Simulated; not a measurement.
# HCOO on Ti(0001), hcp start, 2x2 cell: photoemission fingerprints, part 3 of 3

What would XPS and UPS show for HCOO on Ti(0001), hcp start, 2x2 cell?

DFT, PBE, plane-wave PAW, default files, scalar-relativistic.

So far, work function, lower face (eV): step 2 (the clean face) 4.48; step 3 (relaxation) 4.46; step 4 (layer-resolved bands, DOS and potential) 4.46.

In doubt: the core-hole state may not be the lowest (step 5), which bears on core levels.

### 5. Core holes

XPS shifts tell sites apart. Each chosen atom gets a core hole in a self-consistent pass of its own.

The input, input.yaml:

```yaml
crystal:
  lattice:
    - [5.88, 0.0, 0.0]
    - [2.94, 5.0922293743, 0.0]
    - [0.0, 0.0, 25.005]
  atoms:
    - { symbol: H, position: [0.470987401, 0.0627147806, 0.6954031187] }
    - { symbol: C_h, position: [0.4556892983, 0.0919492464, 0.6521936803] }
    - { symbol: O, position: [0.1932155761, 0.218794423, 0.6315407137] }
    - { symbol: O_h, position: [0.591784241, 0.2177421175, 0.6312202103] }
    - { symbol: Ti, position: [-0.007478454, 0.0145303451, 0.5854640535] }
    - { symbol: Ti, position: [0.502332906, -0.005431522, 0.5742434622] }
    - { symbol: Ti_h, position: [0.0104523714, 0.513822972, 0.5779686834] }
    - { symbol: Ti_h, position: [0.4768260574, 0.5138778614, 0.5778150755] }
    - { symbol: Ti, position: [0.8299929129, 0.341288883, 0.4941039777] }
    - { symbol: Ti, position: [0.3331253898, 0.3343899782, 0.4851259517] }
    - { symbol: Ti, position: [0.8425857705, 0.8398126634, 0.488021016] }
    - { symbol: Ti, position: [0.3182459559, 0.8396896469, 0.4879993531] }
    - { symbol: Ti_h, position: [0.0, 0.0, 0.392921416] }
    - { symbol: Ti, position: [0.5, 0.0, 0.392921416] }
    - { symbol: Ti, position: [0.0, 0.5, 0.392921416] }
    - { symbol: Ti, position: [0.5, 0.5, 0.392921416] }
    - { symbol: Ti, position: [0.833333333, 0.333333333, 0.299940012] }
    - { symbol: Ti, position: [0.333333333, 0.333333333, 0.299940012] }
    - { symbol: Ti, position: [0.833333333, 0.833333333, 0.299940012] }
    - { symbol: Ti, position: [0.333333333, 0.833333333, 0.299940012] }
kpoints:
  mp_grid: { grid: [6, 6, 1] }
scf:
  occupations: { method: fermi_dirac, width: 0.05 }
  n_extra_bands: 16
hamiltonian:
  xc: pbe
  pseudopotentials: { kind: paw }
output:
  forces: true
  write_potential: true
  volumetric_format: []
  core_levels:
    shells: { C_h: "1s", O_h: "1s", Ti_h: "2p" }
    counted_from: fermi_level
    add_spin: false
efield:
  axis: 3
  dipole_correction: true
```

Command:

```
> dft run input.yaml --threads 8 --pin off --max-ram 20480MiB --backend cpu --events-out ev --progress --plain --runs-dir out
```

Run time: 6.9 min. Hardware: 8 threads of Arm Neoverse V1, shared host; peak memory 4.1 GiB; 54 min of CPU time.

Levels are total-energy differences with one electron taken from the core. The electron goes to the Fermi level, so the difference is a binding energy from E_F. The hole's nearest image is 5.9 Å away, and the holes carry no spin, so absolute levels are rough.

```
atom     region  shell  level (eV)  shift (eV)     j lines (eV)  doubts
  C2  adsorbate     1s      285.39           -                -       -
  O4  adsorbate     1s      531.15           -                -       -
 Ti7    layer 1     2p      454.05       +0.16  457.79 / 452.18       -
 Ti8    layer 1     2p      454.05       +0.15  457.79 / 452.17       -
Ti13    layer 3     2p      453.89       +0.00  457.64 / 452.02       -
```

Levels of p, d and f shells are means over their two j lines, weighted by degeneracy; the splitting comes from the atom's own solve. Shifts count from the last listed atom of each element.

The Ti 2p lines of the listed atoms alone (other atoms of the cell aren't counted), as Gaussians 0.8 eV wide, no depth weighting. The intensity by Ti 2p level; read off at these points:

Ti 2p level (eV), intensity (%) and a bar:
```
   451.00          1 
   451.50         20 ######
   452.00         93 ############################
   452.14        100 ##############################
   452.50         56 #################
   453.00          4 #
   453.50          0 
   454.00          0 
   454.50          0 
   455.00          0 
   455.50          0 
   456.00          0 
   456.50          0 
   457.00          5 ##
   457.50         39 ############
   457.75         50 ###############
   458.00         38 ###########
   458.50          5 #
   459.00          0
```

### 6. A slab without images along the normal

Cutting the Coulomb interaction along the normal removes the images by another route.

The input, input.yaml:

```yaml
crystal:
  lattice:
    - [5.88, 0.0, 0.0]
    - [2.94, 5.0922293743, 0.0]
    - [0.0, 0.0, 25.005]
  atoms:
    - { symbol: H, position: [0.470987401, 0.0627147806, 0.6954031187] }
    - { symbol: C, position: [0.4556892983, 0.0919492464, 0.6521936803] }
    - { symbol: O, position: [0.1932155761, 0.218794423, 0.6315407137] }
    - { symbol: O, position: [0.591784241, 0.2177421175, 0.6312202103] }
    - { symbol: Ti, position: [-0.007478454, 0.0145303451, 0.5854640535] }
    - { symbol: Ti, position: [0.502332906, -0.005431522, 0.5742434622] }
    - { symbol: Ti, position: [0.0104523714, 0.513822972, 0.5779686834] }
    - { symbol: Ti, position: [0.4768260574, 0.5138778614, 0.5778150755] }
    - { symbol: Ti, position: [0.8299929129, 0.341288883, 0.4941039777] }
    - { symbol: Ti, position: [0.3331253898, 0.3343899782, 0.4851259517] }
    - { symbol: Ti, position: [0.8425857705, 0.8398126634, 0.488021016] }
    - { symbol: Ti, position: [0.3182459559, 0.8396896469, 0.4879993531] }
    - { symbol: Ti, position: [0.0, 0.0, 0.392921416] }
    - { symbol: Ti, position: [0.5, 0.0, 0.392921416] }
    - { symbol: Ti, position: [0.0, 0.5, 0.392921416] }
    - { symbol: Ti, position: [0.5, 0.5, 0.392921416] }
    - { symbol: Ti, position: [0.833333333, 0.333333333, 0.299940012] }
    - { symbol: Ti, position: [0.333333333, 0.333333333, 0.299940012] }
    - { symbol: Ti, position: [0.833333333, 0.833333333, 0.299940012] }
    - { symbol: Ti, position: [0.333333333, 0.833333333, 0.299940012] }
  periodic: [true, true, false]
kpoints:
  mp_grid: { grid: [6, 6, 1] }
scf:
  occupations: { method: fermi_dirac, width: 0.05 }
  n_extra_bands: 21
hamiltonian:
  xc: pbe
  pseudopotentials: { kind: paw }
output:
  forces: true
  write_potential: true
  volumetric_format: []
  dos:
    projected:
      site_lists:
        adsorbate: [0, 1, 2, 3]
        layer_1: [4, 5, 6, 7]
        layer_2: [8, 9, 10, 11]
        layer_3: [12, 13, 14, 15]
        other_layers: [16, 17, 18, 19]
    de: 0.05
    e_range: [-30, 12]
    method: { smearing: { sigma: 0.15, scheme: gaussian } }
```

It took 1.9 min on 8 threads; peak memory 6.6 GiB; 15 min of CPU time.

Numbers from this step:

```
free energy             : -41391.4307 eV
energy at zero smearing : -41391.3084 eV
Fermi energy            : -3.917 eV
```

The DOS has structure finer than the step of the table below, so its rows give means over 1 eV, whole bins alone (the curve runs from -24.5 to 0.775 eV). Peaks (eV: height): total -22.5: 7.13, -8.7: 7.17, -5.4: 9.82, -0.7: 33.8; Ti 3d -0.7: 29.4; Ti 4s -4.3: 2.78, -3.5: 3.48, -2.8: 6.35, -2.2: 5.31; O 2p -8.4: 4.53, -7.2: 4.19, -5.5: 6.95, -4.7: 3.70; Ti 4p* -0.6: 1.94, 0.2: 2.22.

* holds the states left over by the projection beside any projected weight of its own. DOS against E, zero at the Fermi level; means over each step; 7 of 9 lines; values in states/eV/cell:

| E (eV) | total | Ti 3d | Ti 4s | O 2p | Ti 4p* | C 2p | H 1s |
| --- | --- | --- | --- | --- | --- | --- | --- |
| -24 | 0 | 0 | 0 | 0 | 0 | 0 | 0 |
| -23 | 1.27 | 0.0341 | 0.0625 | 0.0574 | 0.0281 | 0.0727 | 0.0197 |
| -22 | 0.727 | 0.0196 | 0.0354 | 0.0328 | 0.0161 | 0.0415 | 0.0113 |
| -21 | 1.96 | 0.0624 | 0.0331 | 0.0140 | 0.0189 | 0.294 | 3.0e-6 |
| -20 | 0.0428 | 0.00137 | 6.8e-4 | 3.1e-4 | 4.1e-4 | 0.00643 | 0 |
| -19 | 0 | 0 | 0 | 0 | 0 | 0 | 0 |
| -18 | 0 | 0 | 0 | 0 | 0 | 0 | 0 |
| -17 | 0 | 0 | 0 | 0 | 0 | 0 | 0 |
| -16 | 0 | 0 | 0 | 0 | 0 | 0 | 0 |
| -15 | 0 | 0 | 0 | 0 | 0 | 0 | 0 |
| -14 | 0 | 0 | 0 | 0 | 0 | 0 | 0 |
| -13 | 1.2e-4 | 0 | 0 | 4.1e-5 | 0 | 5.3e-6 | 1.5e-5 |
| -12 | 2.00 | 0.0713 | 0.0407 | 0.648 | 0.0203 | 0.0874 | 0.240 |
| -11 | 0 | 0 | 0 | 0 | 0 | 0 | 2.3e-6 |
| -10 | 0 | 0 | 0 | 0 | 0 | 0 | 0 |
| -9 | 2.62 | 0.114 | 0.0656 | 1.23 | 0.0511 | 0.790 | 0.263 |
| -8 | 1.42 | 0.0795 | 0.0464 | 0.932 | 0.0228 | 0.272 | 0.0149 |
| -7 | 1.96 | 0.117 | 0.126 | 1.23 | 0.0241 | 0.440 | 3.9e-5 |
| -6 | 1.91 | 0.180 | 0.327 | 1.28 | 0.0278 | 0.0270 | 0.0425 |
| -5 | 5.16 | 0.401 | 1.23 | 3.17 | 0.0747 | 0.0905 | 0.142 |
| -4 | 3.05 | 0.292 | 2.40 | 0.254 | 0.0823 | 0.00767 | 0.0111 |
| -3 | 5.80 | 1.97 | 3.54 | 0.0786 | 0.170 | 0.0225 | 0.00736 |
| -2 | 18.3 | 13.2 | 3.72 | 0.373 | 0.518 | 0.479 | 0.00957 |
| -1 | 23.7 | 20.6 | 1.50 | 0.223 | 1.14 | 0.166 | 0.0111 |
| 0 | 25.8 | 22.5 | 1.49 | 0.0933 | 1.67 | 0.0753 | 0.00629 |

This run's widths, added to any smearing of the DOS itself: Gaussian 0.6 eV, Lorentzian 0.2 eV plus 0.03 an eV of depth. Table of intensity by binding energy, zero at the Fermi level; values in % of the maximum within 13 eV:

```csv
binding energy (eV),21.2 eV,100 eV,150 eV,1486.7 eV,5950 eV
0,48.0,46.9,47.3,49.6,28.9
2,68.0,66.6,66.0,87.6,94.7
4,7.91,7.64,7.09,25.6,52.6
6,12.7,11.6,9.68,10.9,12.3
8,12.7,9.87,8.16,8.15,5.98
10,1.66,1.50,1.30,1.93,1.64
12,-,8.44,8.21,21.9,18.6
14,-,0.475,0.464,1.23,1.11
16,-,0.274,0.289,0.995,0.940
18,-,0.397,0.463,2.09,1.99
20,-,3.08,3.84,20.0,19.0
22,-,5.04,6.18,31.1,29.5
24,-,0.992,1.20,5.95,5.64
```

The planar mean, electrostatic potential oscillates, so the rows of the table below give means over windows of 2 Å about each position, cut where the curve ends. Its maxima inside the range that stand out by 2 % of the span (Å: eV): 8.7: -0.347, 11.0: -0.120, 13.4: -0.925. Its minima: 7.4: -12.8, 9.9: -12.7, 12.2: -12.5, 14.5: -12.7.

From the Fermi level. Planar mean, electrostatic potential against z; means over each step:

```
z (Å)  planar mean, electrostatic potential (eV)
    0                                       4.46
    2                                       4.46
    4                                       4.41
    6                                      0.927
    8                                      -6.99
   10                                      -7.60
   12                                      -7.44
   14                                      -7.28
   16                                      -2.55
   18                                       3.09
   20                                       3.37
   22                                       3.37
   24                                       3.37
   26                                       3.37
   28                                       3.37
   30                                       3.37
   32                                       3.37
   34                                       3.79
   36                                       4.46
   38                                       4.46
   40                                       4.46
   42                                       4.46
```

Spectra as before, but with a recipe of its own (widths, and in some runs the light), which changes peak heights and what is resolved: Gaussian 0.6 eV, Lorentzian 0.2 eV plus 0.03 times the binding energy, linear light, analyser at 54.7°, emission 0° from the normal, Fermi edge at 300 K; some photon energies differ too.

The two runs compared:

```
                               quantity  this run  base run  difference
         work function, lower face (eV)     4.462    4.4618      2.0e-4
DOS at the Fermi level (states/eV/cell)    29.266    29.266      1.0e-4
```

The work function move by 0.00 eV at most against the base run, so this change doesn't matter for them.

### 7. Other settings: scf.initial_density.chi_scale = 0.1

This step: DFT, PBE, plane-wave PAW, default files, scalar-relativistic; changed: scf.initial_density.chi_scale = 0.1.

Some settings are changed to see whether the read-outs move.

input.yaml, as its differences from that of step 6:

```diff
@@ -26,3 +26,2 @@
     - { symbol: Ti, position: [0.333333333, 0.833333333, 0.299940012] }
-  periodic: [true, true, false]
 kpoints:
@@ -32,2 +31,3 @@
   n_extra_bands: 21
+  initial_density: { chi_scale: 0.1 }
 hamiltonian:
@@ -50 +50,4 @@
     method: { smearing: { sigma: 0.15, scheme: gaussian } }
+efield:
+  axis: 3
+  dipole_correction: true
```

Elapsed: 7.1 min, on 8 threads; peak memory 4.1 GiB; 56 min of CPU time.

Numbers from this step:

| Item | Value |
| --- | --- |
| free energy | -41391.4308 eV |
| energy at zero smearing | -41391.3085 eV |
| Fermi energy | 3.028 eV |

Side by side:

| quantity | this run | base run | difference |
| --- | --- | --- | --- |
| work function, lower face (eV) | 4.4622 | 4.4618 | 4.0e-4 |
| DOS at the Fermi level (states/eV/cell) | 29.266 | 29.266 | 2.0e-4 |

The work function move by 0.00 eV at most against the base run, and the converged energy is the same to the last digits.

### 8. Results

```
work function                                                                 : 3.37 eV (other face 4.46 eV)
change from the clean face                                                    : -1.03 eV
Ti 3d centre of the filled part above −10 eV, from the plotted curve, layer 3 : -1.24 eV
Ti 3d centre of the filled part above −10 eV, from the plotted curve, layer 1 : -1.56 eV
Ti core shifts among the listed atoms, from the last listed one               : +0.00 to +0.16 eV
```

In words: The Fermi level of HCOO on Ti(0001), hcp start, 2x2 cell lies 3.37 eV (other face 4.46 eV) below the vacuum, a change of -1.03 eV from the clean face. Only the strongest levels a point were stored, too few to count surface states. After relaxation O4 stands 1.31 Å above the top layer, bonded to 3 Ti atoms at 2.02 to 2.34 Å. The bare lower face differs from the lower face of the clean 1×1 slab by 0.02 eV, a measure of the error from mesh and slab. Core shifts: Ti +0.00 to +0.16 eV. Among the sites run, the most bound Ti 2p level is that of Ti7 (layer 1), tied with Ti8, bonded to 9 Ti and 1 O; the least bound, 0.16 eV shallower, that of Ti13 (layer 3), bonded to 12 Ti. At 21.2 eV the valence spectrum has its highest listed peaks within 10.8 eV at 0.7 eV (Ti 3d), 1.8 eV (Ti 3d), 4.8 eV (O 2p), 5.5 eV (O 2p) and 8.6 eV (O 2p). At 1486.7 eV the valence spectrum has its highest listed peaks within 13 eV at 0.7 eV (Ti 3d), 1.9 eV (Ti 3d), 5.5 eV (mixed, O 2p leading), 8.6 eV (mixed, O 2s leading) and 12.0 eV (O 2s), and the deeper O 2s line at 20.8 eV is higher still. The shell named is the one with most of the intensity, cross sections included, not always the one with most states there. In the main run, from 1486.7 eV towards hard X-rays the Ti 4s share grows by 32 points, as its cross section falls more slowly with photon energy than those of the shells it gains on. With Coulomb interaction cut along the normal, the work function stays within 0.02 eV. The run has no spin polarisation and ends without a clear gap; with its odd electron count, a magnetic or distorted insulating state may lie lower. The slab's own atoms span 7.1 Å, so bulk bands appear as a few quantum-well levels, and states of the two faces can mix. The program warns of density or levels in the vacuum in some of these runs, so vacuum levels and energy differences can be a little off.

[Logs are printed without paths, hosts, clocks, repeated set-up lines and the standing remarks that a program may print on its own settings, such as how far it seeks lower states.]

[Hosts, paths, dates, database ids (printed as entryN), source tags and the programs' standing remarks are cut or masked in the printed files.]

[Maps of the electrostatic potential energy from the program leave out the sawtooth potential of an applied field or a dipole correction, so their vacuum need not be flat; work functions include it.]
